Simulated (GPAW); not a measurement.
Computed results, one entry a study.

```xyz
16
Lattice="0.000 6.434 6.434 6.434 0.000 6.434 6.434 6.434 0.000" Properties=species:S:1:pos:R:3 pbc="T T T" subject="Te K-edge XANES of zinc-blende (ZnTe)₁₋ₓ(CdTe)ₓ at x = 0.875" method="X-ray absorption from dipole matrix elements to empty bands, plane-wave PAW PBE (and 2 further levels or steps)" program="GPAW 26.7.0" settings_of_one_run="absorber element Te, edge K, core hole XCH, cutoff 400 eV, 3×3×3 k-mesh, smearing width 0.04 eV, charge keyword -1 e, hole distance 9.099 Å, k mesh spectrum 3×3×3, empty bands 271, broadening Gaussian full width 9.89 eV, core width tabulated 9.89 eV" cost="6 runs, 17 min in all on 4 MPI ranks of AMD EPYC 7R13 (Zen 3), shared host (the runs of this entry)" absorber_and_edge="Te K, atom 2 of the ground-state input (counted from 1)" surroundings="1 Zn at 2.67 Å and 3 Cd at 2.82 Å (distorted tetrahedral)" highest_intensity_below_24_ev="7.0 eV above the zero, height 1.11"
Zn    6.430    6.431    0.001
Te    1.540    1.534    1.547
Cd    3.218    3.217    0.035
Te    4.889    4.902    1.552
Cd    3.219    0.019    3.227
Te    4.893    1.545    4.898
Cd    6.416    3.221    3.219
Te    8.046    4.820    4.834
Cd    0.023    3.211    3.225
Te    1.542    4.894    4.896
Cd    3.210    6.431    3.222
Te    4.826    8.044    4.837
Cd    9.643    9.646    6.424
Te    4.819    4.816    8.054
Cd    6.420    6.415    6.435
Te    8.026    8.036    8.040
```

[Logs are printed without paths, hosts, clocks, repeated set-up lines and the standing remarks that a program may print on its own settings, such as how far it seeks lower states.]

[Hosts, paths, dates, database ids (printed as entryN), source tags and the programs' standing remarks are cut or masked in the printed files.]

[Lists of maxima count a maximum above −3 eV only where it reaches 4 % of the highest in the window and stands out from its surroundings by 2 % of it (1.5 % where it reaches 55 %); shoulders and weaker maxima are passed over, and of the rest the first, up to two pre-edge ones and the few strongest are named.]
